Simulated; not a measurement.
# SnGe (model cell, started as rocksalt type): a soft mode frozen in

Which phase does SnGe (model cell, started as rocksalt type) fall into along its unstable mode, and how much energy does it gain?

Method: DFT PBEsol, scalar-relativistic, plane waves, PAW.

This is a report of a sequence of runs, with most program output left out.

The structure was built from a prototype and need not be the compound's stable phase.

### 1. The starting structure

It takes space group Fm-3m (No. 225, cubic). The conventional cell has a = 5.704 Å, b = 5.704 Å, c = 5.704 Å, α = 90.00°, β = 90.00°, γ = 90.00°. Nearest to Sn lie 6 Ge at 2.85 Å. Ge has 6 Sn at 2.85 Å nearest. Farther neighbours are not listed.

Structure file:

```cif
data_structure
_symmetry_space_group_name_H-M 'Fm-3m'
_symmetry_Int_Tables_number 225
_cell_length_a 5.7038
_cell_length_b 5.7038
_cell_length_c 5.7038
_cell_angle_alpha 90.000
_cell_angle_beta 90.000
_cell_angle_gamma 90.000
_cell_volume 185.57
loop_
_atom_site_label
_atom_site_type_symbol
_atom_site_symmetry_multiplicity
_atom_site_Wyckoff_symbol
_atom_site_fract_x
_atom_site_fract_y
_atom_site_fract_z
_atom_site_occupancy
Sn1 Sn 4 a 0.00000 0.00000 0.00000 1
Ge1 Ge 4 b 0.50000 0.00000 0.00000 1
```

### 2. Response at finite wavevector

The cell comes from relaxations at this level that are not shown. Stability and thermal properties need the whole zone. Linear response on a 4×4×4 q mesh gives force constants as far as a supercell of that size would.

Input file input.yaml:

```yaml
crystal:
  lattice:
    - [0.0, 2.8519116412, 2.8519116412]
    - [2.8519116412, 0.0, 2.8519116412]
    - [2.8519116412, 2.8519116412, 0.0]
  atoms:
    - { symbol: Sn, position: [0.0, 0.0, 0.0] }
    - { symbol: Ge, position: [0.5, 0.5, 0.5] }
kpoints:
  mp_grid: { grid: [12, 12, 12] }
hamiltonian:
  xc: pbesol
scf:
  occupations: { method: methfessel_paxton, width: 0.15 }
output:
  eigenvalues: true
phonons:
  method: dfpt
  qmesh: [4, 4, 4]
  temperatures: { t_max: 1000, t_step: 50 }
  qpath:
    path:
      - [[0.0, 0.0, 0.0], [0.5, 0.0, 0.5], [0.625, 0.25, 0.625]]
      - [[0.375, 0.375, 0.75], [0.0, 0.0, 0.0], [0.5, 0.5, 0.5], [0.5, 0.25, 0.75], [0.5, 0.0, 0.5]]
    npoints: 10
```

Started as:

```sh
> dft run input.yaml --threads 4 --pin off --max-ram 7168MiB --backend cpu --events-out ev --progress --plain --runs-dir out
```

Wall time 11 min (4 threads of Arm Neoverse N1, shared host); peak memory 3.5 GiB.

Numbers from this step:

```yaml
volume_per_atom: 23.20 Å³
gap_on_the_k_mesh: 0 eV
sum_rule_residual_before_enforcement: 2.70e-5 eV/Å²
lowest_frequency_on_the_path: -19.95 cm⁻¹
point_group: m-3m
highest_frequency_on_the_path_or_at_a_solved_wavevector: 159 cm⁻¹
highest_optical_mode_at_the_zone_centre_no_lo_to_term: 137.9 cm⁻¹
lowest_optical_zone_centre_mode: 137.9 cm⁻¹
lowest_mode_on_the_q_mesh_acoustic_modes_at_gamma_apart: -10.99 cm⁻¹
```

Frequencies (cm⁻¹) solved at each irreducible wavevector; negative means imaginary. Frequencies by wavevector, by row:

| q in reciprocal lattice units | star | mode 1 | mode 2 | mode 3 | mode 4 | mode 5 | mode 6 |
| --- | --- | --- | --- | --- | --- | --- | --- |
| 0 0 0 | 1 | 0 | 0 | 0 | 137.9 | 137.9 | 137.9 |
| 0 0 0.25 | 8 | 57.6 | 57.6 | 78.2 | 103.4 | 103.4 | 109.5 |
| 0 0 -0.5 | 4 | 92 | 92 | 109.5 | 109.5 | 116.8 | 130.2 |
| 0 0.25 0.25 | 6 | 12 | 12 | 95.1 | 107.5 | 142.8 | 142.8 |
| 0 0.25 -0.5 | 24 | 56.8 | 68.4 | 74 | 126 | 133.5 | 149.8 |
| 0 0.25 -0.25 | 12 | 35.7 | 79.6 | 103.1 | 103.4 | 119.4 | 137.5 |
| 0 -0.5 -0.5 | 3 | -11 | -11 | 37.7 | 152.8 | 154.6 | 154.6 |
| 0.25 -0.5 -0.25 | 6 | 37.4 | 37.4 | 98.4 | 121.2 | 146 | 146 |

Interpolated from a 4×4×4 q mesh. Phonon branches along the path, in cm⁻¹:

| point | branch 1 | branch 2 | branch 3 | branch 4 | branch 5 | branch 6 |
| --- | --- | --- | --- | --- | --- | --- |
| Γ | 0 | 0 | 0 | 138 | 138 | 138 |
| halfway | 12 | 12 | 95 | 108 | 143 | 143 |
| X | -11 | -11 | 38 | 153 | 155 | 155 |
| halfway | 31 | 38 | 38 | 145 | 148 | 156 |
| U | 39 | 58 | 75 | 126 | 134 | 159 |
| jump to K | 39 | 58 | 75 | 126 | 134 | 159 |
| halfway | 32 | 81 | 90 | 92 | 110 | 125 |
| Γ | 0 | 0 | 0 | 138 | 138 | 138 |
| halfway | 58 | 58 | 78 | 103 | 103 | 110 |
| L | 92 | 92 | 110 | 110 | 117 | 130 |
| halfway | 66 | 70 | 99 | 111 | 138 | 140 |
| W | 37 | 37 | 98 | 121 | 146 | 146 |
| halfway | 18 | 39 | 65 | 140 | 142 | 156 |
| X | -11 | -11 | 38 | 153 | 155 | 155 |

Symmetry leaves 8 wavevectors to solve. The lowest mode among them, the acoustic zeros apart, lies at q = (0, -0.5, -0.5) and is imaginary, 11.0i cm⁻¹, so the energy falls along it. Between them the interpolated path dips to 20i cm⁻¹.

### 3. The mode frozen in, largest atomic shift 0 Å

The mode followed lies at q = (0, -0.5, -0.5) with frequency 11.0i cm⁻¹ and is 2-fold degenerate, the softest among the wavevectors solved. At small amplitude the distorted cell has space group no. 59 by a symmetry search on the positions. The undistorted cell that holds it gives the zero of energy on the same k mesh.

System of this step: SnGe (model cell, started as rocksalt type). Symmetry: Fm-3m, No. 225, cubic system. The conventional cell has a = 5.704 Å, b = 5.704 Å, c = 5.704 Å, α = 90.00°, β = 90.00°, γ = 90.00°. Sn has 6 Ge at 2.85 Å nearest. Nearest to Ge lie 6 Sn at 2.85 Å. Farther neighbours are not listed.

Input file input.yaml:

```yaml
crystal:
  lattice:
    - [0.0, -2.8519116412, -2.8519116412]
    - [0.0, 2.8519116412, -2.8519116412]
    - [5.7038232824, 0.0, 0.0]
  atoms:
    - { symbol: Sn, position: [0.5, 0.5, 0.5] }
    - { symbol: Sn, position: [0.0, 0.0, 0.0] }
    - { symbol: Ge, position: [0.5, 0.5, 0.0] }
    - { symbol: Ge, position: [0.0, 0.0, 0.5] }
kpoints:
  mp_grid: { grid: [10, 10, 6] }
hamiltonian:
  xc: pbesol
scf:
  occupations: { method: methfessel_paxton, width: 0.15 }
output:
  forces: true
  stress: true
  eigenvalues: true
```

It took 7.7 s on 4 threads; peak memory 0.51 GiB.

Numbers from this step:

| Quantity | Value |
| --- | --- |
| pressure | 0.06855 GPa |
| energy from the undistorted cell | 0 meV/atom |

The run ends at a pressure of 0.07 GPa.

### 4. The mode frozen in, largest atomic shift 0.14 Å

The atoms are moved along the unstable eigenvector, the largest shift by 0.14 Å, with the cell fixed.

input.yaml, the sections that differ from step 3:

```yaml
crystal:
  lattice:
    - [0.0, -2.8519116412, -2.8519116412]
    - [0.0, 2.8519116412, -2.8519116412]
    - [5.7038232824, 0.0, 0.0]
  atoms:
    - { symbol: Sn, position: [0.46616412, 0.5, 0.5] }
    - { symbol: Sn, position: [0.03383588, 0.0, 0.0] }
    - { symbol: Ge, position: [0.534711787, 0.5, 0.0] }
    - { symbol: Ge, position: [-0.034711787, 0.0, 0.5] }
# kpoints, hamiltonian, scf, output: as in step 3
```

Run time: 13 s. Hardware: 4 threads; peak memory 0.62 GiB.

Numbers from this step:

```
pressure                         : -0.04932 GPa
energy from the undistorted cell : -0.663 meV/atom
```

The energy, extrapolated to zero smearing, is -0.66 meV/atom against the undistorted cell.

The run ends at a pressure of -0.05 GPa, with forces up to 0.0062 eV/Å.

### 5. Energy along the mode, all amplitudes (two of the runs are shown above)

An imaginary frequency means negative curvature, so the energy should fall and then rise again as anharmonic terms take over.

This step gave:

```yaml
depth_at_the_lowest_point_sampled: 0.663 meV/atom
largest_atomic_shift_at_that_point: 0.14 Å
```

Table of energy from the parent by largest atomic shift:

| largest atomic shift (Å) | energy from the parent (meV/atom) |
| --- | --- |
| 0.000 | 0 |
| 0.040 | -0.085 |
| 0.080 | -0.306 |
| 0.140 | -0.663 |
| 0.220 | -0.623 |
| 0.320 | 1.39 |
| 0.450 | 11.5 |

Displacement at unit largest shift by atom:

| atom | x (Å) | y (Å) | z (Å) | size |
| --- | --- | --- | --- | --- |
| Sn1 | 0.000 | 0.689 | 0.689 | 0.974 |
| Sn2 | 0.000 | -0.689 | -0.689 | 0.974 |
| Ge3 | 0.000 | -0.707 | -0.707 | 1.000 |
| Ge4 | 0.000 | 0.707 | 0.707 | 1.000 |

The lowest of the steps tried is at 0.14 Å, 0.663 meV/atom below the parent; the bottom of the well need not coincide with a step.

### 6. Relaxation from the frozen mode

Starting from the lowest point found, all atoms and the cell are let go, so that strain and other modes of the same symmetry can join in.

input.yaml, as its differences from that of step 4:

```diff
@@ -20 +20,6 @@
   eigenvalues: true
+relax:
+  adjacent_minimum: "off"
+  f_tol: 0.002
+  max_steps: 120
+  cell: { stress_tol: 0.03 }
```

Run time: 2 min. Hardware: 4 threads; peak memory 0.67 GiB; 7.4 min of CPU time.

Relaxation path:

| step | energy less that of the first step (eV) | largest force component (eV/Å) | pressure (GPa) | volume (Å³) |
| --- | --- | --- | --- | --- |
| 1 | 0.0000 | 0.0044 | -0.05 | 92.78 |
| 2 | -0.0053 | 0.0064 | 0.08 | 92.55 |
| 3 | -0.0100 | 0.0491 | -0.61 | 93.37 |
| 4 | -0.0197 | 0.0232 | -0.02 | 91.71 |
| 5 | -0.0213 | 0.0243 | 0.17 | 91.76 |
| 6 | -0.0225 | 0.0042 | -0.15 | 92.03 |
| 7 | -0.0227 | 0.0015 | 0.00 | 91.85 |
| 8 | -0.0227 | 0.0007 | 0.00 | 91.85 |
| 9* | -0.0226 | 0.0007 | 0.00 | 91.85 |

Relaxation steps marked * repeat the geometry before them on a plane-wave basis chosen anew for their cell, so energy and pressure can jump there.

Forces are held to the 8 operations that the run works with; a distortion that breaks them can't arise in this run.

| cell as run | before | after | change |
| --- | --- | --- | --- |
| a (Å) | 4.033 | 4.121 | +2.2 % |
| b (Å) | 4.033 | 4.067 | +0.8 % |
| c (Å) | 5.704 | 5.480 | -3.9 % |
| volume (Å³/atom) | 23.20 | 22.96 | -1.0 % |

The atoms that moved most (Å, as changes of fractional coordinates times the final cell):

| atom | dx | dy | dz | length |
| --- | --- | --- | --- | --- |
| Ge4 | 0.000 | 0.176 | 0.176 | 0.249 |
| Ge3 | 0.000 | -0.176 | -0.176 | 0.249 |
| Sn2 | 0.000 | -0.173 | -0.173 | 0.244 |
| Sn1 | 0.000 | 0.173 | 0.173 | 0.244 |

Final coordinates:

```xyz
4
Lattice="0.0000 -2.9140 -2.9140 0.0000 2.8757 -2.8757 5.4805 0.0000 0.0000" Properties=species:S:1:pos:R:3 pbc="T T T"
Sn    2.7402    0.2523   -2.6234
Sn    0.0000   -0.2715   -0.2715
Ge    0.0000   -0.2961   -3.1718
Ge    2.7402    0.2769    0.2769
```

This step gave:

```
pressure        : -0.003751 GPa
volume per atom : 22.96 Å³
```

The distorted start has space group Pmmn; the relaxation ends in Pmmn.

### 7. The new phase in its own primitive cell

The relaxed structure is symmetrised, reduced to its primitive cell and relaxed tightly, as its phonons need.

input.yaml, the sections that differ from step 6:

```yaml
crystal:
  lattice:
    - [4.0669142005, 0.0, 0.0]
    - [0.0, 5.4804626699, 0.0]
    - [0.0, 0.0, 4.1210414624]
  atoms:
    - { symbol: Sn, position: [0.5, 0.5, 0.156835895] }
    - { symbol: Sn, position: [0.0, 0.0, 0.843164105] }
    - { symbol: Ge, position: [0.5, 0.0, 0.3450329381] }
    - { symbol: Ge, position: [0.0, 0.5, 0.6549670619] }
kpoints:
  mp_grid: { grid: [10, 8, 10] }
relax:
  adjacent_minimum: "off"
  f_tol: 0.001
  max_steps: 60
  cell: { stress_tol: 0.01 }
# hamiltonian, scf, output: as in step 6
```

The job ended after 2.1 min (4 threads; peak memory 0.73 GiB; 8.3 min of CPU time).

The steps of the relaxation:

| step | energy less that of the first step (eV) | largest force component (eV/Å) | pressure (GPa) | volume (Å³) |
| --- | --- | --- | --- | --- |
| 1 | 0.0000 | 0.0326 | 0.04 | 91.85 |
| 2 | -0.0015 | 0.0085 | 0.05 | 91.79 |
| 3 | -0.0018 | 0.0018 | -0.03 | 91.92 |
| 4 | -0.0018 | 0.0007 | 0.00 | 91.88 |
| 5 | -0.0018 | 0.0008 | 0.00 | 91.89 |
| 6 | -0.0018 | 0.0003 | 0.00 | 91.90 |
| 7 | -0.0018 | 0.0000 | 0.00 | 91.91 |
| 8* | -0.0018 | 0.0000 | 0.00 | 91.91 |

Relaxation steps marked * repeat the geometry before them on a plane-wave basis chosen anew for their cell, so energy and pressure can jump there.

The run keeps the 8 symmetry operations that it works with, so distortions that break them were not tested.

| conventional cell, symmetrised | before | after | change |
| --- | --- | --- | --- |
| a (Å) | 4.067 | 4.042 | -0.6 % |
| b (Å) | 5.480 | 5.510 | +0.5 % |
| c (Å) | 4.121 | 4.126 | +0.1 % |
| volume (Å³/atom) | 22.96 | 22.98 | +0.1 % |

Final coordinates:

```xyz
4
Lattice="4.0424 0.0000 0.0000 0.0000 5.5098 0.0000 0.0000 0.0000 4.1265" Properties=species:S:1:pos:R:3 pbc="T T T"
Sn    2.0212    2.7549    0.6470
Sn    0.0000    0.0000    3.4795
Ge    2.0212    0.0000    1.4190
Ge    0.0000    2.7549    2.7075
```

Numbers from this step:

| Quantity | Value |
| --- | --- |
| pressure | -1.98e-4 GPa |
| volume per atom | 22.98 Å³ |

The largest force component left is 0.048 meV/Å and the pressure is 0.000 GPa, within the tolerances set. The cell now holds 22.98 Å³/atom.

### 8. Modes of the new phase, k-mesh 10×8×10

A relaxed structure may still be a saddle point, so its zone-centre modes are computed. No field response is asked, since the mesh shows no gap.

input.yaml, the sections that differ from step 7:

```yaml
crystal:
  lattice:
    - [4.0423997896, 0.0, 0.0]
    - [0.0, 5.5098194892, 0.0]
    - [0.0, 0.0, 4.1264814782]
  atoms:
    - { symbol: Sn, position: [0.5, 0.5, 0.1567840973] }
    - { symbol: Sn, position: [0.0, 0.0, 0.8432159027] }
    - { symbol: Ge, position: [0.5, 0.0, 0.3438802248] }
    - { symbol: Ge, position: [0.0, 0.5, 0.6561197752] }
output:
  eigenvalues: true
phonons:
  method: dfpt
# kpoints, hamiltonian, scf: as in step 7
# relax: removed
```

It took 3.2 min on 4 threads; peak memory 2.1 GiB; 12 min of CPU time.

This step gave:

```yaml
sum_rule_residual_before_enforcement: 2.72e-5 eV/Å²
point_group: mmm
highest_optical_mode_at_the_zone_centre_no_lo_to_term: 153.8 cm⁻¹
lowest_optical_zone_centre_mode: -21.32 cm⁻¹
```

Patterns of degenerate modes are one choice out of their space. The modes at Γ (shares of kinetic energy by element, %) (negative means imaginary):

| mode | frequency (cm⁻¹) | symmetry | Sn % | Ge % |
| --- | --- | --- | --- | --- |
| 1 | -21.3 | B2g | 57 | 43 |
| 2 | 0.0 | acoustic | 62 | 38 |
| 3 | 0.0 | acoustic | 62 | 38 |
| 4 | 0.0 | acoustic | 62 | 38 |
| 5 | 41.7 | Ag | 67 | 33 |
| 6 | 50.5 | B3g | 59 | 41 |
| 7 | 114.5 | B3u | 38 | 62 |
| 8 | 133.2 | B2g | 43 | 57 |
| 9 | 136.6 | B1u | 38 | 62 |
| 10 | 143.8 | B2u | 38 | 62 |
| 11 | 148.4 | Ag | 33 | 67 |
| 12 | 153.8 | B3g | 41 | 59 |

Displacements in mode 1 (-21.3 cm⁻¹), the largest set to 1:
```
Sn1  0.90  0.00  0.00
Sn2 -0.90  0.00  0.00
Ge3 -1.00  0.00  0.00
Ge4  1.00  0.00  0.00
```

Displacements in mode 5 (41.7 cm⁻¹), the largest set to 1:
```
Sn1  0.00  0.00 -1.00
Sn2  0.00  0.00  1.00
Ge3  0.00  0.00  0.89
Ge4  0.00  0.00 -0.89
```

Before it was imposed, the acoustic sum rule was missed by 2.7e-5 eV/Å². Small misses are needed for a sound result but don't prove that mesh and cutoff are converged. The lowest optical mode is imaginary, 21.3i cm⁻¹, so the energy falls along it.

### 9. Outcome

```yaml
unstable_mode_of_the_parent: q = (0, -0.5, -0.5), 11i cm⁻¹
depth_at_the_lowest_point_sampled: 0.663 meV/atom
largest_atomic_shift_at_that_point: 0.14 Å
space_group_reached_within_0p01_a: Pmmn
energy_gained_over_the_parent_first_relaxation_on_the_mesh_of_the_frozen_mode: 6.45 meV/atom
volume_per_atom_phase_reached: 23.0 Å³
lowest_optical_zone_centre_mode_phase_reached: -21.3 cm⁻¹
highest_optical_mode_at_the_zone_centre_no_lo_to_term_phase_reached: 154 cm⁻¹
```

**Reading.** Along this mode the structure falls into Pmmn, 6.45 meV/atom below the parent. At the parent's cell the well is 0.663 meV/atom deep on the steps tried, with its lowest point at a shift of 0.14 Å. Relaxing atoms and cell changes the gain by +5.78 meV/atom against the lowest step (energies at zero smearing). Most of the total comes from this relaxation. The new phase still has an imaginary mode at the zone centre of its cell, so it is a saddle point on the way to a lower structure. How so shallow a well moves with the k mesh was not tested. Of the 3 patterns followed to their end from this parent, this one ends 17.7 meV/atom above the lowest, Cmcm. Each path keeps the symmetry of its pattern, so a lower phase may lie along a pattern not tried. With no gap, or one that is small against the smearing, the frequencies hang on the k mesh and the smearing, most of all near Kohn anomalies. Spin-orbit coupling is left out, which can matter for the heavy elements here. The starting cell was built on a prototype and not taken from a measurement, so the phase need not exist.

[Logs are printed without paths, hosts, clocks, repeated set-up lines and the standing remarks that a program may print on its own settings, such as how far it seeks lower states.]

[Hosts, paths, dates, database ids (printed as entryN), source tags and the programs' standing remarks are cut or masked in the printed files.]
